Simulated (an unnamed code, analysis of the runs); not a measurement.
# From contact to tunnelling in a linear Bi-P chain, part 3 of 4

Aim: how does the conductance of a linear Bi-P chain fall as one bond is opened?

unnamed code; DFT PBE, plane waves, PAW; relaxation of a chain's period (the session's first sound run).

So far, conductance of the junction (G₀): step 4 (the open system, stretch of the bond -0.2 Å) 2.93; step 5 (stretch of the bond 0.3 Å) 2.79. Also conductance of the lead as this run defines it (G₀): step 3 (bands of the perfect wire) 3.00.

## Step 7: Transmission, stretch of the bond 0.7 Å

This step: DFT PBE, plane waves, PAW; transmission of a junction in a chain (unnamed code).

The bond is now opened by 0.7 Å, the other bonds kept.

The cell differs from the one that the last finished run ended in (c 30.652 → 31.052 Å).

File input.yaml:

```yaml
crystal:
  lattice:
    - [7.5, 0.0, 0.0]
    - [0.0, 7.5, 0.0]
    - [0.0, 0.0, 31.0516694125]
  atoms:
    - { symbol: Bi, position: [0.5, 0.5, 0.0] }
    - { symbol: P, position: [0.5, 0.5, 0.081454744] }
    - { symbol: Bi, position: [0.5, 0.5, 0.162909488] }
    - { symbol: P, position: [0.5, 0.5, 0.244364232] }
    - { symbol: Bi, position: [0.5, 0.5, 0.325818976] }
    - { symbol: P, position: [0.5, 0.5, 0.40727372] }
    - { symbol: Bi, position: [0.5, 0.5, 0.511271536] }
    - { symbol: P, position: [0.5, 0.5, 0.59272628] }
    - { symbol: Bi, position: [0.5, 0.5, 0.674181024] }
    - { symbol: P, position: [0.5, 0.5, 0.755635768] }
    - { symbol: Bi, position: [0.5, 0.5, 0.837090512] }
    - { symbol: P, position: [0.5, 0.5, 0.918545256] }
kpoints:
  mp_grid: { grid: [1, 1, 4] }
scf:
  occupations: { method: fermi_dirac, width: 0.05 }
hamiltonian:
  xc: pbe
output:
  transmission:
    e_range: [-2, 2]
    de: 0.035
    kmesh: [1, 1]
    reduced_basis: true
    leads: [[10, 0]]
  dos: { projected: true, e_range: [-4, 3] }
  write_potential: true
  write_density: true
  volumetric_format: npy
```

Launch:

```
$ dft run input.yaml --threads 4 --pin off --max-ram 8192MiB --backend cpu --events-out ev --progress --plain --runs-dir out
```

Numbers of over 12 decimals in the logs are rounded to 6 here.

What it wrote:

```text
[...]
Crystal: 12 atoms, lattice volume = 1746.656 Å³
Basis set: ecut = 420 eV, 34183 PW (Γ)
Bands: 72, of which v1, the nominal top of the filled ones, is band 60 counted from 1 (59 counted from 0)
Symmetry: 8 space group operations
[...]
k-points: 3 of 4 (time reversal used)
[...]
basis      : 497 plane waves across, 39 finite elements along
  points     : 1, standing for a mesh of 1 x 1
[...]
filled         : 14.5 meV over the level at which it is neutral
    channels       : 3.000000e0 a spin
[...]
junction   : crystal 0 to crystal 0, 1.96 to 27.96 Å
    transmission   : 1.919417e0 a spin
[...]
conductance    : 2.6361e14 S/m² at 300 K (2.6358e14 on every other energy)
[...]
resistance     : 1.3735e-3 Ω µm² beyond half of each lead's own
[key lines of the parts left out:]
SCF converged after 10 iterations
Free energy (F): -78897.299571 eV
Fermi energy:    -2.315621 eV
```

It took 26 s on 4 threads of Intel Xeon 6975P-C (Granite Rapids), shared host; peak memory 1.9 GiB; 96 s of CPU time.

The transmission, one spin by energy, zero at the Fermi level:

```tsv
energy (eV)	transmission, one spin
-2.00	0.624
-1.90	0.642
-1.79	0.730
-1.69	0.806
-1.58	0.866
-1.48	0.945
-1.37	1.03
-1.23	1.12
-1.12	1.15
-1.02	1.17
-0.92	1.18
-0.81	1.20
-0.74	1.21
-0.70	1.20
-0.60	0.688
-0.49	0.690
-0.39	0.692
-0.28	0.937
-0.18	1.73
-0.07	1.88
-0.01	1.92
0.03	1.93
0.07	1.92
0.17	1.90
0.28	1.84
0.38	1.78
0.48	1.73
0.59	1.69
0.69	1.66
0.80	1.65
0.91	1.64
1.01	1.64
1.11	1.64
1.22	1.64
1.36	1.60
1.47	1.54
1.57	1.45
1.68	1.29
1.78	0.902
1.89	0.639
1.99	0.531
```

The conductance is 1.91 G₀, with 3 channels a spin open in the lead. The conductance is 0.69 times that of the last run that gave one. The lead's Hamiltonian steps by 72.4 meV, which the program calls too much for a lead.

## Step 8: The open system, stretch of the bond 1.2 Å

The bond is now opened by 1.2 Å, the other bonds kept.

The cell differs from the one that the last finished run ended in (c 31.052 → 31.552 Å).

input.yaml, the sections that differ from step 7:

```yaml
crystal:
  lattice:
    - [7.5, 0.0, 0.0]
    - [0.0, 7.5, 0.0]
    - [0.0, 0.0, 31.5516694125]
  atoms:
    - { symbol: Bi, position: [0.5, 0.5, 0.0] }
    - { symbol: P, position: [0.5, 0.5, 0.080163929] }
    - { symbol: Bi, position: [0.5, 0.5, 0.160327858] }
    - { symbol: P, position: [0.5, 0.5, 0.240491787] }
    - { symbol: Bi, position: [0.5, 0.5, 0.320655716] }
    - { symbol: P, position: [0.5, 0.5, 0.400819645] }
    - { symbol: Bi, position: [0.5, 0.5, 0.519016426] }
    - { symbol: P, position: [0.5, 0.5, 0.599180355] }
    - { symbol: Bi, position: [0.5, 0.5, 0.679344284] }
    - { symbol: P, position: [0.5, 0.5, 0.759508213] }
    - { symbol: Bi, position: [0.5, 0.5, 0.839672142] }
    - { symbol: P, position: [0.5, 0.5, 0.919836071] }
# kpoints, scf, hamiltonian, output: as in step 7
```

What it wrote:

```text
[...]
Crystal: 12 atoms, lattice volume = 1774.781 Å³
Basis set: ecut = 420 eV, 34665 PW (Γ)
Bands: 72, of which v1, the nominal top of the filled ones, is band 60 counted from 1 (59 counted from 0)
Symmetry: 8 space group operations
[...]
k-points: 3 of 4 (time reversal used)
[...]
basis      : 497 plane waves across, 40 finite elements along
  points     : 1, standing for a mesh of 1 x 1
[...]
filled         : 2.4 meV over the level at which it is neutral
    channels       : 3.000000e0 a spin
[...]
junction   : crystal 0 to crystal 0, 1.96 to 28.46 Å
    transmission   : 8.117969e-1 a spin
[...]
conductance    : 1.1137e14 S/m² at 300 K (1.1136e14 on every other energy)
[...]
resistance     : 6.5588e-3 Ω µm² beyond half of each lead's own
[key lines of the parts left out:]
SCF converged after 12 iterations
Free energy (F): -78897.017303 eV
Fermi energy:    -2.364507 eV
```

Wall time 33 s (4 threads); peak memory 1.9 GiB.

Table of transmission, one spin by energy, zero at the Fermi level:

```tsv
energy (eV)	transmission, one spin
-2.000	0.252
-1.895	0.259
-1.790	0.279
-1.685	0.301
-1.615	0.312
-1.510	0.331
-1.405	0.356
-1.300	0.384
-1.195	0.407
-1.090	0.421
-0.985	0.430
-0.915	0.435
-0.810	0.445
-0.705	0.451
-0.600	0.370
-0.495	0.345
-0.390	0.350
-0.285	0.355
-0.215	0.609
-0.110	0.749
-0.005	0.812
0.065	0.825
0.100	0.825
0.205	0.807
0.310	0.777
0.415	0.747
0.485	0.731
0.590	0.713
0.695	0.704
0.800	0.702
0.905	0.706
1.010	0.712
1.115	0.717
1.185	0.718
1.290	0.711
1.395	0.693
1.500	0.658
1.605	0.598
1.710	0.493
1.815	0.243
1.885	0.208
```

The conductance is 0.809 G₀, with 3 channels a spin open in the lead. The conductance is 0.42 times that of the last run that gave one. The lead's Hamiltonian steps by 91.1 meV, which the program calls too much for a lead. The largest term of the program's error estimate is 8 %.

## Step 9: Transmission between the leads, stretch of the bond 1.8 Å

The bond is now opened by 1.8 Å, the other bonds kept.

The cell differs from the one that the last finished run ended in (c 31.552 → 32.152 Å).

File input.yaml:

```yaml
crystal:
  lattice:
    - [7.5, 0.0, 0.0]
    - [0.0, 7.5, 0.0]
    - [0.0, 0.0, 32.1516694125]
  atoms:
    - { symbol: Bi, position: [0.5, 0.5, 0.0] }
    - { symbol: P, position: [0.5, 0.5, 0.078667946] }
    - { symbol: Bi, position: [0.5, 0.5, 0.157335891] }
    - { symbol: P, position: [0.5, 0.5, 0.236003837] }
    - { symbol: Bi, position: [0.5, 0.5, 0.314671783] }
    - { symbol: P, position: [0.5, 0.5, 0.393339729] }
    - { symbol: Bi, position: [0.5, 0.5, 0.527992326] }
    - { symbol: P, position: [0.5, 0.5, 0.606660271] }
    - { symbol: Bi, position: [0.5, 0.5, 0.685328217] }
    - { symbol: P, position: [0.5, 0.5, 0.763996163] }
    - { symbol: Bi, position: [0.5, 0.5, 0.842664109] }
    - { symbol: P, position: [0.5, 0.5, 0.921332054] }
kpoints:
  mp_grid: { grid: [1, 1, 4] }
scf:
  occupations: { method: fermi_dirac, width: 0.05 }
hamiltonian:
  xc: pbe
output:
  transmission:
    e_range: [-2, 2]
    de: 0.035
    kmesh: [1, 1]
    reduced_basis: true
    leads: [[10, 0]]
  dos: { projected: true, e_range: [-4, 3] }
  write_potential: true
  write_density: true
  volumetric_format: npy
  elf: true
```

What it wrote:

```text
[...]
Crystal: 12 atoms, lattice volume = 1808.531 Å³
Basis set: ecut = 420 eV, 35451 PW (Γ)
Bands: 72, of which v1, the nominal top of the filled ones, is band 60 counted from 1 (59 counted from 0)
Symmetry: 8 space group operations
[...]
k-points: 3 of 4 (time reversal used)
[...]
filled         : 10.2 meV under the level at which it is neutral
    channels       : 3.000000e0 a spin
[...]
junction   : crystal 0 to crystal 0, 3.10 to 30.19 Å
    transmission   : 2.244611e-1 a spin
[...]
conductance    : 3.0823e13 S/m² at 300 K (3.0823e13 on every other energy)
[...]
resistance     : 3.0023e-2 Ω µm² beyond half of each lead's own
[key lines of the parts left out:]
SCF converged after 12 iterations
Free energy (F): -78896.853721 eV
Fermi energy:    -2.407098 eV
```

It took 31 s on 4 threads; peak memory 2 GiB; 1.9 min of CPU time.

The conductance is 0.224 G₀, with 3 channels a spin open in the lead. The conductance is 0.28 times that of the last run that gave one. The lead's Hamiltonian steps by 99.7 meV, which the program calls too much for a lead. The largest term of the program's error estimate is 12 %.

## Step 10: Landauer integrals

This step: Landauer integrals over the computed T(E), interpolated linearly between its energies (analysis of the runs above).

Numbers from this step:

```
conductance at 300 K, interpolated from T(E) : 0.2236 G₀
thermopower at 300 K                         : -4.292 μV/K
Lorenz number over L0                        : 0.9802
```

T(E) held rigid; rough near sharp steps of T(E). Table of conductance at 300 K by shift of the leads' level:

```tsv
shift of the leads' level (eV)	conductance at 300 K (G₀)
-1.65	0.0749
-1.55	0.0798
-1.45	0.0852
-1.40	0.0882
-1.30	0.0947
-1.20	0.101
-1.10	0.106
-1.05	0.109
-0.95	0.113
-0.85	0.117
-0.75	0.121
-0.65	0.123
-0.60	0.120
-0.50	0.111
-0.40	0.113
-0.30	0.125
-0.20	0.171
-0.15	0.190
-0.05	0.216
0.05	0.229
0.15	0.231
0.20	0.230
0.30	0.226
0.40	0.222
0.50	0.220
0.60	0.220
0.65	0.221
0.75	0.224
0.85	0.228
0.95	0.233
1.05	0.237
1.10	0.239
1.20	0.241
1.30	0.241
1.40	0.237
1.45	0.233
1.55	0.220
1.65	0.196
```

T(E) held rigid; rough near sharp steps of T(E). Thermopower at 300 K against shift of the leads' level:

shift of the leads' level (eV), thermopower at 300 K (μV/K) and a bar from the least value:
```
     -1.6       -4.6 ###############
     -1.4       -5.2 ###############
     -1.2       -4.3 ################
     -1.0       -2.6 #################
     -0.8       -2.7 #################
     -0.6        6.3 ###########################
     -0.4       -3.2 #################
     -0.2      -18.4 
      0.0       -4.3 ################
      0.2        1.0 ######################
      0.4        1.0 ######################
      0.6       -0.4 ####################
      0.8       -1.4 ###################
      1.0       -1.4 ###################
      1.2       -0.3 ####################
      1.4        1.9 #######################
      1.6        8.7 ##############################
```

The two levels move by half the bias each and T(E) is held rigid. Current from the zero-bias T(E) against bias:

```tsv
bias (V)	current from the zero-bias T(E) (μA)
0.000	0
0.100	1.73
0.200	3.43
0.300	5.10
0.400	6.69
0.500	8.19
0.600	9.60
0.700	10.9
0.800	12.2
0.900	13.5
1.000	14.8
1.100	16.1
1.200	17.4
1.300	18.7
1.400	20.1
1.500	21.4
1.600	22.7
1.700	24.1
1.800	25.4
1.900	26.7
2.000	28.1
```

The thermopower is -4.29 μV/K. The Lorenz ratio is 0.98, where the Wiedemann-Franz law gives 1. Moving the level by up to 0.1 eV either way gives -9.2 to -0.83 μV/K.

## Step 11: The open system, stretch of the bond 2.5 Å

This step: DFT PBE, plane waves, PAW; transmission of a junction in a chain (unnamed code).

The bond is now opened by 2.5 Å, the other bonds kept.

The cell differs from the one that the last finished run ended in (c 32.152 → 32.852 Å).

File input.yaml:

```yaml
crystal:
  lattice:
    - [7.5, 0.0, 0.0]
    - [0.0, 7.5, 0.0]
    - [0.0, 0.0, 32.8516694125]
  atoms:
    - { symbol: Bi, position: [0.5, 0.5, 0.0] }
    - { symbol: P, position: [0.5, 0.5, 0.076991697] }
    - { symbol: Bi, position: [0.5, 0.5, 0.153983394] }
    - { symbol: P, position: [0.5, 0.5, 0.230975092] }
    - { symbol: Bi, position: [0.5, 0.5, 0.307966789] }
    - { symbol: P, position: [0.5, 0.5, 0.384958486] }
    - { symbol: Bi, position: [0.5, 0.5, 0.538049817] }
    - { symbol: P, position: [0.5, 0.5, 0.615041514] }
    - { symbol: Bi, position: [0.5, 0.5, 0.692033211] }
    - { symbol: P, position: [0.5, 0.5, 0.769024908] }
    - { symbol: Bi, position: [0.5, 0.5, 0.846016606] }
    - { symbol: P, position: [0.5, 0.5, 0.923008303] }
kpoints:
  mp_grid: { grid: [1, 1, 4] }
scf:
  occupations: { method: fermi_dirac, width: 0.05 }
hamiltonian:
  xc: pbe
output:
  transmission:
    e_range: [-2, 2]
    de: 0.035
    kmesh: [1, 1]
    reduced_basis: true
    leads: [[10, 0]]
  dos: { projected: true, e_range: [-4, 3] }
  write_potential: true
  write_density: true
  volumetric_format: npy
```

What it wrote:

```text
[...]
Crystal: 12 atoms, lattice volume = 1847.906 Å³
Basis set: ecut = 420 eV, 36181 PW (Γ)
Bands: 72, of which v1, the nominal top of the filled ones, is band 60 counted from 1 (59 counted from 0)
Symmetry: 8 space group operations
[...]
k-points: 3 of 4 (time reversal used)
[...]
basis      : 497 plane waves across, 42 finite elements along
  points     : 1, standing for a mesh of 1 x 1
[...]
filled         : 4.3 meV over the level at which it is neutral
    channels       : 3.000000e0 a spin
[...]
junction   : crystal 0 to crystal 0, 1.96 to 29.76 Å
    transmission   : 4.547799e-2 a spin
[...]
conductance    : 6.2584e12 S/m² at 300 K (6.2593e12 on every other energy)
[...]
resistance     : 1.5737e-1 Ω µm² beyond half of each lead's own
[key lines of the parts left out:]
SCF converged after 13 iterations
Free energy (F): -78896.780649 eV
Fermi energy:    -2.449292 eV
```

Run time: 30 s. Hardware: 4 threads; peak memory 2 GiB; 1.8 min of CPU time.

The conductance is 0.0454 G₀, with 3 channels a spin open in the lead. The conductance is 0.20 times that of the last run that gave one. The lead's Hamiltonian steps by 104.1 meV, which the program calls too much for a lead. The largest term of the program's error estimate is 14 %.

## Step 12: The open system, stretch of the bond 3.3 Å

The bond is now opened by 3.3 Å, the other bonds kept.

The cell differs from the one that the last finished run ended in (c 32.852 → 33.652 Å).

input.yaml, the sections that differ from step 11:

```yaml
crystal:
  lattice:
    - [7.5, 0.0, 0.0]
    - [0.0, 7.5, 0.0]
    - [0.0, 0.0, 33.6516694125]
  atoms:
    - { symbol: Bi, position: [0.5, 0.5, 0.0] }
    - { symbol: P, position: [0.5, 0.5, 0.075161376] }
    - { symbol: Bi, position: [0.5, 0.5, 0.150322752] }
    - { symbol: P, position: [0.5, 0.5, 0.225484129] }
    - { symbol: Bi, position: [0.5, 0.5, 0.300645505] }
    - { symbol: P, position: [0.5, 0.5, 0.375806881] }
    - { symbol: Bi, position: [0.5, 0.5, 0.549031743] }
    - { symbol: P, position: [0.5, 0.5, 0.624193119] }
    - { symbol: Bi, position: [0.5, 0.5, 0.699354495] }
    - { symbol: P, position: [0.5, 0.5, 0.774515871] }
    - { symbol: Bi, position: [0.5, 0.5, 0.849677248] }
    - { symbol: P, position: [0.5, 0.5, 0.924838624] }
# kpoints, scf, hamiltonian, output: as in step 11
```

What it wrote:

```text
[...]
Crystal: 12 atoms, lattice volume = 1892.906 Å³
Basis set: ecut = 420 eV, 37049 PW (Γ)
Bands: 72, of which v1, the nominal top of the filled ones, is band 60 counted from 1 (59 counted from 0)
Symmetry: 8 space group operations
[...]
k-points: 3 of 4 (time reversal used)
[...]
basis      : 497 plane waves across, 43 finite elements along
  points     : 1, standing for a mesh of 1 x 1
[...]
filled         : 6.4 meV over the level at which it is neutral
    channels       : 3.000000e0 a spin
[...]
junction   : crystal 0 to crystal 0, 1.96 to 30.56 Å
    transmission   : 7.199395e-3 a spin
[...]
conductance    : 9.9301e11 S/m² at 300 K (9.9334e11 on every other energy)
[...]
resistance     : 1.0046e0 Ω µm² beyond half of each lead's own
[key lines of the parts left out:]
SCF converged after 15 iterations
Free energy (F): -78896.752969 eV
Fermi energy:    -2.496817 eV
```

Run time: 31 s. Hardware: 4 threads; peak memory 2.1 GiB.

Table of transmission, one spin by energy, zero at the Fermi level:

```tsv
energy (eV)	transmission, one spin
-2.000	0.00117
-1.895	0.00127
-1.790	0.00140
-1.685	0.00155
-1.615	0.00164
-1.510	0.00180
-1.405	0.00199
-1.300	0.00220
-1.195	0.00242
-1.090	0.00263
-0.985	0.00286
-0.915	0.00301
-0.810	0.00326
-0.705	0.00352
-0.600	0.00357
-0.495	0.00381
-0.390	0.00411
-0.285	0.00448
-0.215	0.00550
-0.110	0.00646
-0.005	0.00720
0.100	0.00773
0.205	0.00814
0.310	0.00850
0.415	0.00892
0.485	0.00923
0.590	0.00979
0.695	0.0104
0.800	0.0112
0.905	0.0120
1.010	0.0130
1.115	0.0140
1.185	0.0146
1.290	0.0156
1.395	0.0164
1.500	0.0167
1.605	0.0161
1.710	0.0130
1.815	0.00185
1.885	0.00173
```

The conductance is 0.00721 G₀, with 3 channels a spin open in the lead. The conductance is 0.16 times that of the last run that gave one. The lead's Hamiltonian steps by 105.8 meV, which the program calls too much for a lead. The largest term of the program's error estimate is 18 %.

## Step 13: Transmission, stretch of the bond 4.2 Å

The bond is now opened by 4.2 Å, the other bonds kept.

The cell differs from the one that the last finished run ended in (c 33.652 → 34.552 Å).

input.yaml, the sections that differ from step 12:

```yaml
crystal:
  lattice:
    - [7.5, 0.0, 0.0]
    - [0.0, 7.5, 0.0]
    - [0.0, 0.0, 34.5516694125]
  atoms:
    - { symbol: Bi, position: [0.5, 0.5, 0.0] }
    - { symbol: P, position: [0.5, 0.5, 0.073203577] }
    - { symbol: Bi, position: [0.5, 0.5, 0.146407154] }
    - { symbol: P, position: [0.5, 0.5, 0.21961073] }
    - { symbol: Bi, position: [0.5, 0.5, 0.292814307] }
    - { symbol: P, position: [0.5, 0.5, 0.366017884] }
    - { symbol: Bi, position: [0.5, 0.5, 0.560778539] }
    - { symbol: P, position: [0.5, 0.5, 0.633982116] }
    - { symbol: Bi, position: [0.5, 0.5, 0.707185693] }
    - { symbol: P, position: [0.5, 0.5, 0.78038927] }
    - { symbol: Bi, position: [0.5, 0.5, 0.853592846] }
    - { symbol: P, position: [0.5, 0.5, 0.926796423] }
# kpoints, scf, hamiltonian, output: as in step 12
```

What it wrote:

```text
[...]
Crystal: 12 atoms, lattice volume = 1943.531 Å³
Basis set: ecut = 420 eV, 38011 PW (Γ)
Bands: 72, of which v1, the nominal top of the filled ones, is band 60 counted from 1 (59 counted from 0)
Symmetry: 8 space group operations
[...]
k-points: 3 of 4 (time reversal used)
[...]
basis      : 497 plane waves across, 44 finite elements along
  points     : 1, standing for a mesh of 1 x 1
[...]
filled         : 5.1 meV under the level at which it is neutral
    channels       : 3.000000e0 a spin
[...]
junction   : crystal 0 to crystal 0, 3.10 to 32.59 Å
    transmission   : 8.979179e-4 a spin
[...]
conductance    : 1.2414e11 S/m² at 300 K (1.2421e11 on every other energy)
[...]
resistance     : 8.0528e0 Ω µm² beyond half of each lead's own
[key lines of the parts left out:]
SCF converged after 15 iterations
Free energy (F): -78896.741620 eV
Fermi energy:    -2.549958 eV
```

Elapsed: 30 s, on 4 threads; peak memory 2.1 GiB; 1.8 min of CPU time.

The conductance is 9.0e-4 G₀, with 3 channels a spin open in the lead. The conductance is 0.13 times that of the last run that gave one. The lead's Hamiltonian steps by 106.5 meV, which the program calls too much for a lead. The largest term of the program's error estimate is 22 %.

## Step 14: Comparing the runs

Times are for 4 threads of Intel Xeon 6975P-C (Granite Rapids), shared host. The runs compared:

```tsv
no.	stretch of the bond (Å)	conductance at 300 K (G₀)	time	memory (GiB)
1	-0.2	2.927	25 s	1.9
2	0.3	2.792	26 s	1.9
3	0.7	1.914	26 s	1.9
4	1.2	0.8085	33 s	1.9
5	1.8	0.2238	31 s	2.0
6	2.5	0.04544	30 s	2.0
7	3.3	0.007209	31 s	2.1
8	4.2	9.01e-4	30 s	2.1
```

The runs together. Transmission against energy, zero at the Fermi level:

```tsv
energy (eV)	-0.2	0.3	1.2	1.8	3.3	4.2
-2.0000	0.972	0.923	0.252	0.0602	0.00117	1.0e-4
-1.7550	2.19	1.65	0.288	0.0696	0.00145	1.3e-4
-1.5100	2.58	2.07	0.331	0.0818	0.00180	1.7e-4
-1.2650	2.69	2.31	0.393	0.0971	0.00227	2.3e-4
-0.9850	2.73	2.36	0.430	0.111	0.00286	3.0e-4
-0.7400	2.79	2.42	0.451	0.122	0.00344	3.9e-4
-0.4950	0.974	0.935	0.345	0.110	0.00381	4.7e-4
-0.2500	2.88	2.66	0.519	0.149	0.00508	6.3e-4
-0.0400	2.93	2.79	0.797	0.219	0.00698	8.6e-4
-0.0050	2.93	2.79	0.812	0.224	0.00720	9.0e-4
0.0650	2.93	2.79	0.825	0.231	0.00758	9.6e-4
0.2400	2.91	2.76	0.798	0.229	0.00826	0.00110
0.4850	2.89	2.70	0.731	0.220	0.00923	0.00134
0.7650	2.87	2.66	0.702	0.224	0.0109	0.00174
1.0100	2.86	2.66	0.712	0.236	0.0130	0.00221
1.2550	2.85	2.64	0.715	0.242	0.0153	0.00279
1.5000	2.81	2.58	0.658	0.229	0.0167	0.00331
1.7450	2.61	2.17	0.436	0.155	0.0107	0.00249
```

## Step 15: The trend

This step: exponential fit of the tunnelling conductance (analysis of the runs above).

A straight line through the logarithm tests for exponential decay.

Conductance of the junction against stretch of one bond:

```tsv
stretch of one bond (Å)	conductance of the junction (G₀)
1.800	0.224
2.500	0.0454
3.300	0.00721
4.200	9.0e-4
```

Least-squares line through the logarithm of the conductance of the junction (ln values against stretch of one bond). The fit:

```tsv
slope	intercept	r.m.s. residual	points
-2.298	2.647	0.0064	4
```

By hand, from the two widest gaps: β = ln(0.00721 / 9.0e-4) / 0.9 Å = 2.31 per Å. With G ∝ exp(−2κd), κ = 1.155 Å⁻¹, and a flat barrier of ħ²κ²/2m = 3.81 eV·Å² × κ² = 5.08 eV would give it.

(Part 3 of 4 ends here.)

[Logs are printed without paths, hosts, clocks, repeated set-up lines and the standing remarks that a program may print on its own settings, such as how far it seeks lower states.]

[Hosts, paths, dates, database ids (printed as entryN), source tags and the programs' standing remarks are cut or masked in the printed files.]
